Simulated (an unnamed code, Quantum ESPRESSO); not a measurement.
# Ta (Im-3m): electron–phonon coupling with Quantum ESPRESSO, part 2 of 5

Each step names its level of theory.

So far. Step 2 (Relaxing cell and atoms): The largest force is now zero by symmetry and the largest stress component 0.0039 GPa. Step 3 (Second program, ground state): With these potentials, mesh and smearing the cell is at -0.51 GPa. The relaxed cell has a = 3.316 Å (conventional setting).

**4. Second program, linear response: Fermi–Dirac smearing of 0.1 eV**

Level of this step: DFT PBE, scalar-relativistic, plane waves, GBRV ultrasoft pseudopotentials (Quantum ESPRESSO).

ph.x gives each mode's frequency and linewidth; λ of a mode follows from Gaussian double-delta sums over the k mesh, here at four widths.

ph.in

```
phonons and couplings
 &inputph
    prefix='x',
    outdir='./tmp',
    tr2_ph=1.0d-15,
    fildyn='x.dyn',
    fildvscf='dvscf',
    ldisp=.true.,
    nq1=3,
    nq2=3,
    nq3=3,
    electron_phonon='simple',
    el_ph_ngauss=0,
    el_ph_sigma=0.00734986,
    el_ph_nsigma=4,
    alpha_mix(1)=0.5,
    amass(1)=180.9479,
 /
```

Started as:

```console
OMP_NUM_THREADS=1 mpirun -n 4 ph.x -nk 4 -in ph.in > ph.x.log
```

The log of the run:

```text
[banner, memory and clock lines left out]
Program PHONON v.7.5

     ./tmp/x.save/

     IMPORTANT: XC functional enforced from input :
     Exchange-correlation= PBE
                           (   1   4   3   4   0   0   0)
     Any further DFT definition will be discarded
     Please, verify this is what you really want

     G-vector sticks info

     negative rho (up, down):  9.877E-02 0.000E+00
     Reading collected, re-writing distributed wavefunctions in ./tmp/

     Dynamical matrices for ( 3, 3, 3)  uniform grid of q-points
     (   4 q-points):
       N         xq(1)         xq(2)         xq(3)
       1   0.000000000   0.000000000   0.000000000
       2   0.288675135   0.288675135   0.000000000
       3   0.577350269   0.288675135   0.288675135
       4  -0.000000000  -0.000000000   0.577350269

     Number and degeneracy of irreps per q-point
       N         xq(1)         xq(2)         xq(3)   N irreps
       1   0.000000000   0.000000000   0.000000000       1
        3
       2   0.288675135   0.288675135   0.000000000       3
     No degeneracy
       3   0.577350269   0.288675135   0.288675135       2
        1   2
       4  -0.000000000  -0.000000000   0.577350269       2
        1   2

     Saving dvscf to file. Distribute only q points, not irreducible representations.

     Calculation of q =    0.0000000   0.0000000   0.0000000

     phonons and couplings

     bravais-lattice index     =            0
     lattice parameter (alat)  =       5.4264  a.u.
     unit-cell volume          =     123.0010 (a.u.)^3
     number of atoms/cell      =            1
     number of atomic types    =            1
     kinetic-energy cut-off    =      45.0000  Ry
     charge density cut-off    =     360.0000  Ry
     convergence threshold     =      1.0E-15
     beta                      =       0.5000
     number of iterations used =            4
     Exchange-correlation= PBE
                           (   1   4   3   4   0   0   0)

     celldm(1)=    5.42638  celldm(2)=    0.00000  celldm(3)=    0.00000
     celldm(4)=    0.00000  celldm(5)=    0.00000  celldm(6)=    0.00000

     crystal axes: (cart. coord. in units of alat)
               a(1) = ( -0.5774  0.5774  0.5774 )
               a(2) = (  0.5774 -0.5774  0.5774 )
               a(3) = (  0.5774  0.5774 -0.5774 )

     reciprocal axes: (cart. coord. in units 2 pi/alat)
               b(1) = ( -0.0000  0.8660  0.8660 )
               b(2) = (  0.8660 -0.0000  0.8660 )
               b(3) = (  0.8660  0.8660  0.0000 )

     Atoms inside the unit cell:

     Cartesian axes

     site n.  atom      mass           positions (alat units)
        1  Ta    180.9479   tau(    1) = (    0.00000    0.00000    0.00000  )

     Computing dynamical matrix for
                    q = (   0.0000000   0.0000000   0.0000000 )

     49 Sym.Ops. (with q -> -q+G )

     G cutoff =  268.5117  (  14243 G-vectors)     FFT grid: ( 36, 36, 36)
     G cutoff =  134.2559  (   5017 G-vectors)  smooth grid: ( 24, 24, 24)

     number of k points=    72  Fermi-Dirac smearing, width (Ry)=  0.0073

     PseudoPot. # 1 for Ta read from file:
     ./pseudo/Ta.upf
     Pseudo is Ultrasoft + core correction, Zval = 13.0
     Using radial grid of  921 points,  7 beta functions with:
                l(1) =   0
                l(2) =   0
                l(3) =   1
                l(4) =   1
                l(5) =   2
                l(6) =   2
                l(7) =   3
     Q(r) pseudized with  6 coefficients,  rinner =    1.300   1.300   1.300
                                                       1.300   1.300   1.300
                                                       1.300

     Mode symmetry, O_h (m-3m)  point group:

     Atomic displacements:
     There are    1 irreducible representations

     Representation     1      3 modes -  To be done

     Alpha used in Ewald sum =   2.8000

     negative rho (up, down):  9.877E-02 0.000E+00

     Representation #   1 modes #   1   2   3

     Self-consistent Calculation

     Pert. #  1: Fermi energy shift (Ry) =    -2.6926E-27    -2.1159E-37
     Pert. #  2: Fermi energy shift (Ry) =    -1.0771E-27     1.4419E-36
     Pert. #  3: Fermi energy shift (Ry) =    -5.9238E-27    -5.7599E-37

      thresh= 1.000E-02 alpha_mix =  0.500 |ddv_scf|^2 =  1.375E-06

     Pert. #  1: Fermi energy shift (Ry) =    -2.1541E-26    -1.1020E-39
     Pert. #  2: Fermi energy shift (Ry) =     9.6935E-26    -1.4694E-39
     Pert. #  3: Fermi energy shift (Ry) =     3.7663E-26     1.1449E-38

      thresh= 1.173E-04 alpha_mix =  0.500 |ddv_scf|^2 =  8.871E-08

     Pert. #  1: Fermi energy shift (Ry) =    -1.2925E-26     3.3290E-40
     Pert. #  2: Fermi energy shift (Ry) =    -1.0771E-25     2.4030E-39
     Pert. #  3: Fermi energy shift (Ry) =    -8.6165E-27    -1.9324E-40

      thresh= 2.978E-05 alpha_mix =  0.500 |ddv_scf|^2 =  2.625E-09

     Pert. #  1: Fermi energy shift (Ry) =     1.7233E-26     2.6785E-41
     Pert. #  2: Fermi energy shift (Ry) =     0.0000E+00    -1.4541E-40
     Pert. #  3: Fermi energy shift (Ry) =    -3.2985E-27    -7.6051E-41

      thresh= 5.124E-06 alpha_mix =  0.500 |ddv_scf|^2 =  9.208E-12

     Pert. #  1: Fermi energy shift (Ry) =     7.5394E-27     4.0357E-42
     Pert. #  2: Fermi energy shift (Ry) =     2.1541E-27     6.3376E-42
     Pert. #  3: Fermi energy shift (Ry) =    -4.1399E-27     8.0565E-42

      thresh= 3.034E-07 alpha_mix =  0.500 |ddv_scf|^2 =  3.088E-13

     Pert. #  1: Fermi energy shift (Ry) =    -3.2312E-27     7.1746E-43
     Pert. #  2: Fermi energy shift (Ry) =     0.0000E+00     3.5873E-42
     Pert. #  3: Fermi energy shift (Ry) =     5.1160E-27    -3.4677E-42

      thresh= 5.557E-08 alpha_mix =  0.500 |ddv_scf|^2 =  1.927E-15

     Pert. #  1: Fermi energy shift (Ry) =     2.1541E-27     3.2286E-42
     Pert. #  2: Fermi energy shift (Ry) =    -2.1541E-27    -4.7831E-42
     Pert. #  3: Fermi energy shift (Ry) =     1.0771E-27     3.5275E-42

      thresh= 4.390E-09 alpha_mix =  0.500 |ddv_scf|^2 =  5.905E-18

     End of self-consistent calculation

     Convergence has been achieved

     Number of q in the star =    1
     List of q in the star:
          1   0.000000000   0.000000000   0.000000000

     Diagonalizing the dynamical matrix

     q = (    0.000000000   0.000000000   0.000000000 )

 **************************************************************************
     freq (    1) =       0.057988 [THz] =       1.934266 [cm-1]
     freq (    2) =       0.057988 [THz] =       1.934266 [cm-1]
     freq (    3) =       0.057988 [THz] =       1.934266 [cm-1]
 **************************************************************************

[...]
number of atoms/cell      =            1
     number of atomic types    =            1
     number of electrons       =        13.00
     number of Kohn-Sham states=           14
     kinetic-energy cutoff     =      45.0000  Ry
     charge density cutoff     =     360.0000  Ry
     Exchange-correlation= PBE
                           (   1   4   3   4   0   0   0)

     celldm(1)=   5.426380  celldm(2)=   0.000000  celldm(3)=   0.000000
     celldm(4)=   0.000000  celldm(5)=   0.000000  celldm(6)=   0.000000

     crystal axes: (cart. coord. in units of alat)
               a(1) = (  -0.577350   0.577350   0.577350 )
               a(2) = (   0.577350  -0.577350   0.577350 )
               a(3) = (   0.577350   0.577350  -0.577350 )

     reciprocal axes: (cart. coord. in units 2 pi/alat)
               b(1) = ( -0.000000  0.866025  0.866025 )
               b(2) = (  0.866025 -0.000000  0.866025 )
               b(3) = (  0.866025  0.866025  0.000000 )

     PseudoPot. # 1 for Ta read from file:
     ./pseudo/Ta.upf
     Pseudo is Ultrasoft + core correction, Zval = 13.0
     Using radial grid of  921 points,  7 beta functions with:
[...]
l(7) =   3
     Q(r) pseudized with  6 coefficients,  rinner =    1.300   1.300   1.300
                                                       1.300   1.300   1.300
                                                       1.300

     atomic species   valence    mass     pseudopotential
     Ta               13.00   180.94790     Ta( 1.00)

     48 Sym. Ops., with inversion, found

   Cartesian axes

     site n.     atom                  positions (alat units)
         1        Ta     tau(   1) = (   0.0000000   0.0000000   0.0000000  )

     number of k points=   588  Fermi-Dirac smearing, width (Ry)=  0.0073

     Number of k-points >= 100: set verbosity='high' to print them.

     Dense  grid:    14243 G-vectors     FFT dimensions: (  36,  36,  36)

     Smooth grid:     5017 G-vectors     FFT dimensions: (  24,  24,  24)

     The potential is recalculated from file :
     ./tmp/_ph0/x.q_4/x.save/charge-density

     negative rho (up, down):  9.877E-02 0.000E+00
     Starting wfcs are   13 atomic +    1 random wfcs

     Band Structure Calculation
     Davidson diagonalization with overlap

     ethr =  7.69E-11,  avg # of iterations = 11.4

     End of band structure calculation

     Number of k-points >= 100: set verbosity='high' to print the bands.

     the Fermi energy is    18.3760 ev

     Writing config to output data dir ./tmp/_ph0/x.q_4/x.save/ :
     XML data file

     phonons and couplings

     bravais-lattice index     =            0
     lattice parameter (alat)  =       5.4264  a.u.
     unit-cell volume          =     123.0010 (a.u.)^3
     number of atoms/cell      =            1
     number of atomic types    =            1
     kinetic-energy cut-off    =      45.0000  Ry
     charge density cut-off    =     360.0000  Ry
     convergence threshold     =      1.0E-15
     beta                      =       0.5000
     number of iterations used =            4
     Exchange-correlation= PBE
                           (   1   4   3   4   0   0   0)

     celldm(1)=    5.42638  celldm(2)=    0.00000  celldm(3)=    0.00000
     celldm(4)=    0.00000  celldm(5)=    0.00000  celldm(6)=    0.00000

     crystal axes: (cart. coord. in units of alat)
               a(1) = ( -0.5774  0.5774  0.5774 )
               a(2) = (  0.5774 -0.5774  0.5774 )
               a(3) = (  0.5774  0.5774 -0.5774 )

     reciprocal axes: (cart. coord. in units 2 pi/alat)
               b(1) = ( -0.0000  0.8660  0.8660 )
               b(2) = (  0.8660 -0.0000  0.8660 )
               b(3) = (  0.8660  0.8660  0.0000 )

     Atoms inside the unit cell:

     Cartesian axes

     site n.  atom      mass           positions (alat units)
        1  Ta    180.9479   tau(    1) = (    0.00000    0.00000    0.00000  )

     Computing dynamical matrix for
                    q = (  -0.0000000  -0.0000000   0.5773503 )

      8 Sym.Ops. (no q -> -q+G )

     G cutoff =  268.5117  (  14243 G-vectors)     FFT grid: ( 36, 36, 36)
     G cutoff =  134.2559  (   5017 G-vectors)  smooth grid: ( 24, 24, 24)

     number of k points=   588  Fermi-Dirac smearing, width (Ry)=  0.0073

     PseudoPot. # 1 for Ta read from file:
     ./pseudo/Ta.upf
     Pseudo is Ultrasoft + core correction, Zval = 13.0
     Using radial grid of  921 points,  7 beta functions with:
                l(1) =   0
                l(2) =   0
                l(3) =   1
                l(4) =   1
                l(5) =   2
                l(6) =   2
                l(7) =   3
     Q(r) pseudized with  6 coefficients,  rinner =    1.300   1.300   1.300
                                                       1.300   1.300   1.300
                                                       1.300

     Mode symmetry, C_4v (4mm)  point group:

     Atomic displacements:
     There are    2 irreducible representations

     Representation     1      1 modes -  To be done

     Representation     2      2 modes -  To be done

     Alpha used in Ewald sum =   2.8000

     negative rho (up, down):  9.877E-02 0.000E+00

     Representation #   1 mode #   1

     Self-consistent Calculation

[...]
End of self-consistent calculation

     Convergence has been achieved

     Representation #   2 modes #   2   3

     Self-consistent Calculation

      thresh= 1.000E-02 alpha_mix =  0.500 |ddv_scf|^2 =  1.508E-05

      thresh= 3.883E-04 alpha_mix =  0.500 |ddv_scf|^2 =  1.337E-07

      thresh= 3.656E-05 alpha_mix =  0.500 |ddv_scf|^2 =  1.579E-08

      thresh= 1.257E-05 alpha_mix =  0.500 |ddv_scf|^2 =  1.284E-10

      thresh= 1.133E-06 alpha_mix =  0.500 |ddv_scf|^2 =  1.916E-12

      thresh= 1.384E-07 alpha_mix =  0.500 |ddv_scf|^2 =  7.292E-14

      thresh= 2.700E-08 alpha_mix =  0.500 |ddv_scf|^2 =  4.502E-15

      thresh= 6.710E-09 alpha_mix =  0.500 |ddv_scf|^2 =  3.462E-17

     End of self-consistent calculation

     Convergence has been achieved

     Number of q in the star =    6
     List of q in the star:
          1  -0.000000000  -0.000000000   0.577350269
          2   0.577350269   0.000000000  -0.000000000
          3  -0.577350269   0.000000000   0.000000000
          4   0.000000000   0.577350269  -0.000000000
          5   0.000000000  -0.577350269   0.000000000
          6   0.000000000   0.000000000  -0.577350269

     Diagonalizing the dynamical matrix

     q = (   -0.000000000  -0.000000000   0.577350269 )

 **************************************************************************
     freq (    1) =       4.120563 [THz] =     137.447196 [cm-1]
     freq (    2) =       4.233334 [THz] =     141.208831 [cm-1]
     freq (    3) =       4.233334 [THz] =     141.208831 [cm-1]
 **************************************************************************

     Mode symmetry, C_4v (4mm)  point group:

     freq (   1-   1) =        137.4  [cm-1]   --> A_1  G_1 D_1
     freq (   2-   3) =        141.2  [cm-1]   --> E    G_5 D_5

     Gaussian Broadening:   0.007 Ry, ngauss=   0
     DOS = 13.934936 states/spin/Ry/Unit Cell at Ef= 18.347375 eV
     double delta at Ef =545.768753
[...]
Gaussian Broadening:   0.015 Ry, ngauss=   0
     DOS = 11.061948 states/spin/Ry/Unit Cell at Ef= 18.368084 eV
     double delta at Ef =290.908092
[...]
lambda(    2)=  0.2378   gamma=   45.01 GHz
     lambda(    3)=  0.2378   gamma=   45.01 GHz

     Gaussian Broadening:   0.022 Ry, ngauss=   0
     DOS = 10.020347 states/spin/Ry/Unit Cell at Ef= 18.387811 eV
     double delta at Ef =214.691466
     lambda(    1)=  0.4281   gamma=   69.56 GHz
     lambda(    2)=  0.2230   gamma=   38.24 GHz
     lambda(    3)=  0.2230   gamma=   38.24 GHz

     Gaussian Broadening:   0.029 Ry, ngauss=   0
     DOS =  9.297931 states/spin/Ry/Unit Cell at Ef= 18.406478 eV
     double delta at Ef =174.836403
     lambda(    1)=  0.3782   gamma=   57.02 GHz
     lambda(    2)=  0.2018   gamma=   32.11 GHz
     lambda(    3)=  0.2018   gamma=   32.11 GHz
```

This step gave:

```yaml
highest_frequency_solved_or_plainly_interpolated: 141.2 cm⁻¹
omega_log_against_width: 13.15, 13.3, 13.42, 13.42 meV, at widths 0.1 to 0.4 eV
```

As ph.x prints them, no sum rule imposed; at the zone centre the sum is no linewidth. Double-delta sums:

```tsv
q1	q2	q3	star	mode	omega (meV)	lambda_q, sigma 0.1 eV	lambda_q, sigma 0.2 eV	lambda_q, sigma 0.3 eV	lambda_q, sigma 0.4 eV	half width at sigma 0.2 (meV)
0	0	0	1	1	0.2398	0	0	0	0	0
0	0	0	1	2	0.2398	0	0	0	0	0
0	0	0	1	3	0.2398	0	0	0	0	0
0	0	0.3333	12	1	9.52	0.3552	0.3291	0.3006	0.2901	0.07618
0	0	0.3333	12	2	13.12	0.2313	0.142	0.1257	0.1247	0.06241
0	0	0.3333	12	3	15.44	0.6026	0.4513	0.4349	0.4091	0.2749
0	0.3333	0.3333	8	1	10.25	1.317	1.007	0.7518	0.6367	0.2702
0	0.3333	0.3333	8	2	15.68	0.4264	0.4035	0.3395	0.2937	0.2536
0	0.3333	0.3333	8	3	15.68	0.4264	0.4035	0.3395	0.2937	0.2536
0.3333	0.3333	-0.3333	6	1	17.04	0.6701	0.5214	0.4281	0.3782	0.3868
0.3333	0.3333	-0.3333	6	2	17.51	0.1731	0.2378	0.223	0.2018	0.1861
0.3333	0.3333	-0.3333	6	3	17.51	0.1731	0.2378	0.223	0.2018	0.1861
```

Mean over the q mesh without its centre; few wavevectors enter, so none of the widths can be taken as converged. Coupling constant λ, lambda against Gaussian width:

```tsv
Gaussian width (eV)	coupling constant λ, lambda
0.100	1.45
0.200	1.21
0.300	1.04
0.400	0.937
```

λ runs from 1.45 at 0.1 eV to 0.937 at 0.4 eV.

(Continued in part 3 of 5.)

[Logs are printed without paths, hosts, clocks, repeated set-up lines and the standing remarks that a program may print on its own settings, such as how far it seeks lower states.]

[Hosts, paths, dates, database ids (printed as entryN), source tags and the programs' standing remarks are cut or masked in the printed files.]
